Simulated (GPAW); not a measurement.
## As K ELNES/XANES of As (Pm-3m) from DFT

What does one-electron theory with a core hole give for the As K edge of As (Pm-3m)?

Program: GPAW 26.7.0. Level of theory: X-ray absorption from dipole matrix elements to empty bands, plane-wave PAW LDA. Results are calculated unless marked as measured.

This is not the structure that As takes at ambient pressure and room temperature (space group No. 166); it is a model or a phase of other conditions.

### Step 1. The starting structure

The structure is cubic, space group Pm-3m (No. 221). Conventional cell: a = 2.704 Å, b = 2.704 Å, c = 2.704 Å, α = 90.00°, β = 90.00°, γ = 90.00°. As has 6 As at 2.70 Å nearest.

Coordinates:

```xyz
1
Lattice="2.7037 0.0000 0.0000 0.0000 2.7037 0.0000 0.0000 0.0000 2.7037" Properties=species:S:1:pos:R:3 pbc="T T T"
As    1.3518    1.3518    1.3518
```

### Step 2. Ground state of the crystal

A plain self-consistent run shows whether there is a gap, which decides the set-up of the core-hole run.

File scf.py:

```python
import numpy as np
from ase import Atoms
from ase.parallel import parprint, paropen
from gpaw import GPAW, PW, FermiDirac, Mixer, MixerDif, setup_paths
from gpaw.test import gen
setup_paths.insert(0, '.')
gen('As', name='nch1s', xcname='LDA', corehole=(1, 0, 0), write_xml=True)
from gpaw.mpi import world
world.barrier()

atoms = Atoms('As',
    cell=[[2.70368174, 0, 0],
     [0, 2.70368174, 0],
     [0, 0, 2.70368174]],
    scaled_positions=[[0.5, 0.5, 0.5]],
    pbc=True)
atoms.calc = calc = GPAW(legacy_gpaw=True, mode=PW(430), xc='LDA', setups={0: 'nch1s'},
    kpts={'size': (9, 9, 9), 'gamma': True}, occupations=FermiDirac(0.05),
    charge=0, mixer=Mixer(0.1, 5, 50), maxiter=150,
    convergence={'density': 0.0001}, txt='scf.txt')
energy = atoms.get_potential_energy() + calc.get_reference_energy()
ef = calc.get_fermi_level()
out = dict(energy=energy, fermi=ef, forces=atoms.get_forces().tolist())
parprint(f'all-electron energy {energy:.4f} eV, Fermi level {ef:.4f} eV')
ev = np.array([[calc.get_eigenvalues(k, s) for k in range(len(calc.get_ibz_k_points()))] for s in range(calc.get_number_of_spins())])
out['homo'], out['lumo'], out['counts'] = ev[ev < ef].max(), ev[ev > ef].min(), sorted(set((ev < ef).sum((0, 2)).tolist()))
out['filled'] = (ev[:, 0] < ef).sum(1).tolist()
import json
with paropen('out.json', 'w') as f:
    json.dump(out, f)
```

Started as:

```console
$ OMP_NUM_THREADS=1 mpirun -n 4 gpaw python scf.py
```

Numbers of over 12 decimals in the logs are rounded to 6 here.

Output:

```text
Input parameters:
  convergence: {density: 0.0001}
  kpts: {gamma: True,
         size: (9, 9, 9)}
  maxiter: 150
  mixer: {backend: pulay,
          beta: 0.1,
          method: separate,
          nmaxold: 5,
          weight: 50}
  mode: {ecut: 430.0,
         name: pw}
  occupations: {fixmagmom: False,
                name: fermi-dirac,
                width: 0.05}
  setups: {0: nch1s}

Initialize ...

[... PAW data sets ...]

Reference energy: -61419.907815  # eV

Spin-paired calculation

[... convergence settings ...]
Symmetries present (total): 48
  [... symmetry matrices ...]

729 k-points: 9 x 9 x 9 Monkhorst-Pack grid
35 k-points in the irreducible part of the Brillouin zone
       k-points in crystal coordinates                weights
   0:     0.00000000    0.00000000    0.00000000          1/729
   1:     0.11111111    0.00000000    0.00000000          6/729
   2:     0.11111111    0.11111111    0.00000000         12/729
   3:     0.11111111    0.11111111    0.11111111          8/729
   4:     0.22222222    0.00000000    0.00000000          6/729
   5:     0.22222222    0.11111111    0.00000000         24/729
   6:     0.22222222    0.11111111    0.11111111         24/729
   7:     0.22222222    0.22222222    0.00000000         12/729
   8:     0.22222222    0.22222222    0.11111111         24/729
   9:     0.22222222    0.22222222    0.22222222          8/729
          ...
  34:     0.44444444    0.44444444    0.44444444          8/729

Wave functions: Plane wave expansion
  Cutoff energy: 430.000 eV
  Number of coefficients (min, max): 384, 413
  Pulay-stress correction: 0.000000 eV/Ang^3 (de/decut=0.000000)
  Using FFTW library
  Wavefunction extrapolation:
    Improved wavefunction reuse through dual PAW basis

Occupation numbers: Fermi-Dirac:
  width: 0.0500  # eV

Eigensolver
   Davidson(niter=2)

Densities:
  Coarse grid: 14*14*14 grid
  Fine grid: 28*28*28 grid
  Total Charge: 0.000000

Density mixing:
  Method: separate
  Backend: pulay
  Linear mixing parameter: 0.1
  old densities: 5
  Width of damping distribution: 1.1
  Damping of long wavelength oscillations: 50

[... Hamiltonian set-up ...]
Number of atoms: 1
Number of atomic orbitals: 4
Number of bands in calculation: 4
Number of valence electrons: 5
Bands to converge: occupied

... initialized

Initializing position-dependent things.

Density initialized from atomic densities
Creating initial wave functions:
  4 bands from LCAO basis set

Positions:
   0 As     1.351841    1.351841    1.351841    ( 0.0000,  0.0000,  0.0000)

Unit cell:
           periodic     x           y           z      points  spacing
  1. axis:    yes    2.703682    0.000000    0.000000    14     0.1931
  2. axis:    yes    0.000000    2.703682    0.000000    14     0.1931
  3. axis:    yes    0.000000    0.000000    2.703682    14     0.1931

  Lengths:   2.703682   2.703682   2.703682
  Angles:   90.000000  90.000000  90.000000

Effective grid spacing dv^(1/3) = 0.1931

iter:   1    -5.315700
iter:   2    -5.316823   -2.71  -1.33
iter:   3    -5.313946   -3.89  -1.37
iter:   4    -5.313925   -5.33  -2.53
iter:   5    -5.313928c  -5.70  -3.24
iter:   6    -5.313927c  -7.23  -3.28
iter:   7    -5.313926c  -7.15  -3.85
iter:   8    -5.313926c  -7.67c -3.94
iter:   9    -5.313926c  -8.89c -5.26c

Converged after 9 iterations.

Dipole moment: (-0.000000, -0.000000, -0.000000) |e|*Ang

Energy contributions relative to reference atoms: (reference = -61419.907815)

Kinetic:         +7.518920
Potential:       -7.144334
External:        +0.000000
XC:              -5.677777
Entropy (-ST):   -0.005236
Local:           -0.008117
SIC:             +0.000000
--------------------------
Free energy:     -5.316544
Extrapolated:    -5.313926

Showing only first 2 kpts
 Kpt  Band  Eigenvalues  Occupancy
  0     0     -7.70194    2.00000
  0     1     11.41523    0.00000
  0     2     11.41523    0.00000
  0     3     11.41523    0.00000

  1     0     -7.47579    2.00000
  1     1      9.05030    0.00000
  1     2     11.61177    0.00000
  1     3     11.61177    0.00000

Fermi level: 7.47945

No gap
No difference between direct/indirect transitions

Forces in eV/Ang:
  0 As   -0.00000   -0.00000   -0.00000
Scalar-relativistic atomic LDA calculation for As (Arsenic, Z=33)
Core hole in 1s state (1s occupation: 2.0)
600 radial gridpoints.
|------------------------------------------------|
|------------------------------------------------|
[... the atom generator's iteration count ...]

Energy contributions:
-------------------------
Kinetic:    +2298.810624
XC:           -80.495842
Potential:  -4475.454781
-------------------------
Total:      -2257.139999

state      eigenvalue         ekin         rmax
-----------------------------------------------
1s^2.0 :  -429.649646   549.714764        0.030
2s^2.0 :   -54.524652   106.313752        0.170
2p^6.0 :   -47.885737   103.662753        0.136
3s^2.0 :    -6.960589    24.669262        0.522
3p^6.0 :    -4.903404    22.221985        0.521
3d^10.0:    -1.502997    17.049353        0.475
4s^2.0 :    -0.539904     3.098002        1.606
4p^3.0 :    -0.196323     1.805704        1.971
-----------------------------------------------
(units: Bohr and Hartree)

Generating PAW setup
Kinetic energy of the core from tauc = 2313.918695
Cutoffs:
rc(s)=2.000
rc(p)=2.000
rc(d)=2.000
rc(vbar)=1.800
rc(comp)=2.000
rc(nct)=2.000

Kinetic energy of the core states: 2287.197508
Charge: 0.0
Core electrons: 28.0
Valence electrons: 5.0
Pseudo-core charge: 1.220635
Shape function alpha=2.500
Pseudo-electron charge 6.693983
state    eigenvalue         norm
--------------------------------
4s(2) :    -0.539904     1.201804
*s    :     0.460096
4p(3) :    -0.196323     1.023247
*p    :     0.803677
*d    :     0.000000
--------------------------------

Diagonalizing with gridspacing h=0.050

state   all-electron     PAW
-------------------------------
4s:      -0.539904    -0.540221
4p:      -0.196323    -0.196570
*d:                    0.036990
*f:                    0.071517
-------------------------------
all-electron energy -61425.2217 eV, Fermi level 7.4795 eV
```

Elapsed: 2.6 s, on 4 MPI ranks of Arm Neoverse V2, shared host; peak memory 0.15 GiB; 9.9 s of CPU time.

The mesh shows no gap, so the system is treated as a metal and the core electron is put at the Fermi level (neutral cell).

### Step 3. Spectrum without a core hole, As atom 1

This cheap baseline ignores the attraction of the hole: it shows the absorber's empty states as they are in the ground state. The data set with a hole of occupation 0 only carries the core orbital.

The absorber has 6 As at 2.70 Å (octahedral, site symmetry m-3m).

File xas.py:

```python
import numpy as np
from ase import Atoms
from ase.parallel import parprint, paropen
from gpaw import GPAW, PW, FermiDirac, Mixer, MixerDif, setup_paths
from gpaw.test import gen
setup_paths.insert(0, '.')
gen('As', name='nch1s', xcname='LDA', corehole=(1, 0, 0), write_xml=True)
from gpaw.mpi import world
world.barrier()

atoms = Atoms('As',
    cell=[[2.70368174, 0, 0],
     [0, 2.70368174, 0],
     [0, 0, 2.70368174]],
    scaled_positions=[[0.5, 0.5, 0.5]],
    pbc=True)
atoms.calc = calc = GPAW(legacy_gpaw=True, mode=PW(430), xc='LDA', setups={0: 'nch1s'},
    kpts={'size': (12, 12, 12), 'gamma': True}, occupations=FermiDirac(0.1),
    charge=0, mixer=Mixer(0.1, 5, 50), maxiter=150,
    convergence={'density': 0.0001}, txt='scf.txt')
energy = atoms.get_potential_energy() + calc.get_reference_energy()
ef = calc.get_fermi_level()
out = dict(energy=energy, fermi=ef, forces=atoms.get_forces().tolist())
parprint(f'all-electron energy {energy:.4f} eV, Fermi level {ef:.4f} eV')
ev = np.array([[calc.get_eigenvalues(k, s) for k in range(len(calc.get_ibz_k_points()))] for s in range(calc.get_number_of_spins())])
out['homo'], out['lumo'], out['counts'] = ev[ev < ef].max(), ev[ev > ef].min(), sorted(set((ev < ef).sum((0, 2)).tolist()))
out['filled'] = (ev[:, 0] < ef).sum(1).tolist()

from ase.units import Ha
from gpaw.xas import dipole_matrix_elements
nb = int(calc.get_number_of_electrons() / 2) + 15
top = nb
nscf = calc.fixed_density(kpts={'size': (9, 9, 9), 'gamma': True},
    convergence={'eigenstates': 1.0}, txt='nscf.txt')
nscf.diagonalize_full_hamiltonian(nbands=nb)
cell = atoms.cell.array
ops = [cell.T @ U.T @ np.linalg.inv(cell.T) for U in nscf.wfs.kd.symmetry.op_scc]
E = np.arange(-25, 34, 0.1)
fwhm = np.interp(E, [4, 25], [2.14, 3.5])
Y, X, zero, highest = 0, 0, 1e9, 1e9
for spin in range(nscf.get_number_of_spins()):
    wfs = nscf.wfs
    A = dipole_matrix_elements(wfs.setups[0])
    eps = np.zeros((wfs.kd.nibzkpts, nb))
    d = np.zeros((3, A.shape[1], wfs.kd.nibzkpts, nb), complex)
    for kpt in wfs.kpt_u:
        if kpt.s == spin and 0 in kpt.P_ani:
            eps[kpt.k] = kpt.eps_n * Ha
            d[:, :, kpt.k] = (kpt.weight * wfs.nspins / 2) ** 0.5 * np.inner(A, kpt.P_ani[0])
    world.sum(eps)
    world.sum(d)
    T = np.einsum('amkn,bmkn->abkn', d, d.conj()).real
    T = sum(np.einsum('ai,ijkn,bj->abkn', R, T, R) for R in ops) / len(ops)
    empty = eps > ef
    zero, highest = min(zero, eps[empty].min()), min(highest, eps[:, top - 1].min())
    lines = [(eps, T, empty)] if spin == 0 else lines + [(eps, T, empty)]
for eps, T, empty in lines:
    f = np.einsum('aakn->akn', T).reshape(3, -1)
    x = eps.ravel() - zero
    w = np.interp(x, E, fwhm) / 2.35482
    g = np.exp(-0.5 * ((E[:, None] - x) / w) ** 2) / (w * (2 * np.pi) ** 0.5)
    Y = Y + (f * empty.ravel()) @ g.T
    X = X + (f * ~empty.ravel()) @ g.T
out.update(E=E.round(2).tolist(), xas=Y.tolist(), xes=X.tolist(), zero=zero, valid=highest - zero, nk=len(eps), nb=nb)
for i in range(0, len(E), 10):
    parprint(f'{E[i]:7.2f}', *(f'{v:10.3e}' for v in Y[:, i]))
import json
with paropen('out.json', 'w') as f:
    json.dump(out, f)
```

Started as:

```console
$ OMP_NUM_THREADS=1 mpirun -n 4 gpaw python xas.py
```

Output:

```text
Input parameters:
  convergence: {density: 0.0001}
  kpts: {gamma: True,
         size: (12, 12, 12)}
  maxiter: 150
  mixer: {backend: pulay,
          beta: 0.1,
          method: separate,
          nmaxold: 5,
          weight: 50}
  mode: {ecut: 430.0,
         name: pw}
  occupations: {fixmagmom: False,
                name: fermi-dirac,
                width: 0.1}
  setups: {0: nch1s}

Initialize ...

[...]
*p    :     0.803677
*d    :     0.000000
--------------------------------

Diagonalizing with gridspacing h=0.050

state   all-electron     PAW
-------------------------------
4s:      -0.539904    -0.540221
4p:      -0.196323    -0.196570
*d:                    0.036990
*f:                    0.071517
-------------------------------
all-electron energy -61425.2061 eV, Fermi level 7.4345 eV
[...]
32.00  1.151e-07  1.151e-07  1.151e-07
  33.00  1.116e-07  1.116e-07  1.116e-07
[key lines of the parts left out:]
Converged after 7 iterations.
Dipole moment: (-0.000000, -0.000000, -0.000000) |e|*Ang
Free energy:     -5.307815
Fermi level: 7.43454
```

It took 4.2 s on 4 MPI ranks; peak memory 0.17 GiB.

The As K spectrum, As atom 1, no core hole (energy from the lowest empty level; intensity scaled to a mean of 1 over the first 20 eV):

```
E (eV)  intensity
  -2.0       0.03
  -1.0       0.26
   0.0       0.80
   1.0       1.20
   2.0       1.39
   3.0       1.66
   4.0       1.92
   5.0       1.99
   6.0       1.74
   7.0       1.23
   8.0       0.71
   9.0       0.44
  10.0       0.41
  11.0       0.54
  12.0       0.72
  13.0       0.75
  14.0       0.67
  15.0       0.67
  16.0       0.72
  17.0       0.75
  18.0       0.79
  19.0       0.81
  20.0       0.81
  21.0       0.80
  22.0       0.78
  23.0       0.74
  24.0       0.73
  25.0       0.75
  26.0       0.75
  27.0       0.73
```

Main maxima below 27 eV (height): 4.8 eV (2.00), 12.6 eV (0.76) and 20.0 eV (0.81). A K edge sees empty p states on the absorber.

The same matrix elements for filled bands give the As K emission of As atom 1 (ground-state approximation; energy from the lowest empty level, largest value 1):

```csv
E (eV),emission
-24.00,0.00
-23.25,0.00
-22.50,0.00
-21.75,0.00
-21.00,0.00
-20.25,0.00
-19.50,0.00
-18.75,0.00
-18.00,0.00
-17.25,0.00
-16.50,0.00
-15.75,0.00
-15.00,0.01
-14.25,0.01
-13.50,0.02
-12.75,0.03
-12.00,0.05
-11.25,0.05
-10.50,0.06
-9.75,0.05
-9.00,0.04
-8.25,0.05
-7.50,0.11
-6.75,0.23
-6.00,0.40
-5.25,0.61
-4.50,0.83
-3.75,0.96
-3.00,0.99
-2.25,0.99
-1.50,0.89
-0.75,0.63
0.00,0.33
0.75,0.11
1.50,0.03
2.25,0.00
3.00,0.00
```

Emission maxima: -2.6 eV (1.00).

### Step 4. Reference energy of the supercell

The photon energy needs a difference of total energies, so the cell and mesh of the coming hole run are first run without a hole.

Edit scf.py of step 2 so:

```diff
@@ -10,10 +10,21 @@
 
-atoms = Atoms('As',
-    cell=[[2.70368174, 0, 0],
-     [0, 2.70368174, 0],
-     [0, 0, 2.70368174]],
-    scaled_positions=[[0.5, 0.5, 0.5]],
+atoms = Atoms('As12',
+    cell=[[2.70368174, -5.40736349, 2.70368174],
+     [-2.70368174, -2.70368174, -5.40736349],
+     [5.40736349, -2.70368174, -2.70368174]],
+    scaled_positions=[[0.875, 0.625, 0.125],
+     [0.04166667, 0.125, 0.29166667],
+     [0.20833333, 0.625, 0.45833333],
+     [0.45833333, 0.375, 0.20833333],
+     [0.625, 0.875, 0.375],
+     [0.95833333, 0.875, 0.70833333],
+     [0.375, 0.125, 0.625],
+     [0.54166667, 0.625, 0.79166667],
+     [0.79166667, 0.375, 0.54166667],
+     [0.125, 0.375, 0.875],
+     [0.29166667, 0.875, 0.04166667],
+     [0.70833333, 0.125, 0.95833333]],
     pbc=True)
 atoms.calc = calc = GPAW(legacy_gpaw=True, mode=PW(430), xc='LDA', setups={0: 'nch1s'},
-    kpts={'size': (9, 9, 9), 'gamma': True}, occupations=FermiDirac(0.05),
+    kpts={'size': (5, 4, 5), 'gamma': True}, occupations=FermiDirac(0.1),
     charge=0, mixer=Mixer(0.1, 5, 50), maxiter=150,
```

Started as:

```console
$ OMP_NUM_THREADS=1 mpirun -n 4 gpaw python scf.py
```

Output:

```text
Input parameters:
  convergence: {density: 0.0001}
  kpts: {gamma: True,
         size: (5, 4, 5)}
  maxiter: 150
  mixer: {backend: pulay,
          beta: 0.1,
          method: separate,
          nmaxold: 5,
          weight: 50}
  mode: {ecut: 430.0,
         name: pw}
  occupations: {fixmagmom: False,
                name: fermi-dirac,
                width: 0.1}
  setups: {0: nch1s}

Initialize ...

[...]
4s(2) :    -0.539904     1.201804
*s    :     0.460096
4p(3) :    -0.196323     1.023247
*p    :     0.803677
*d    :     0.000000
--------------------------------

Diagonalizing with gridspacing h=0.050

state   all-electron     PAW
-------------------------------
4s:      -0.539904    -0.540221
4p:      -0.196323    -0.196570
*d:                    0.036990
*f:                    0.071517
-------------------------------
all-electron energy -737102.6344 eV, Fermi level 7.3564 eV
[key lines of the parts left out:]
Converged after 8 iterations.
Dipole moment: (0.000006, 0.000006, 0.000013) |e|*Ang
Free energy:    -63.830625
Fermi level: 7.35637
```

Run time: 18 s. Hardware: 4 MPI ranks; peak memory 0.27 GiB; 70 s of CPU time.

Reference energy: -737102.634 eV with the cores included.

[end of part 1 of 3]

[Banner, clock and machine lines of the logs are left out without a mark of their own.]

[Logs are printed without paths, hosts, clocks, repeated set-up lines and the standing remarks that a program may print on its own settings, such as how far it seeks lower states.]

[Hosts, paths, dates, database ids (printed as entryN), source tags and the programs' standing remarks are cut or masked in the printed files.]

[Lists of maxima count a maximum above −3 eV only where it reaches 4 % of the highest in the window and stands out from its surroundings by 2 % of it (1.5 % where it reaches 55 %); shoulders and weaker maxima are passed over, and of the rest the first, up to two pre-edge ones and the few strongest are named.]
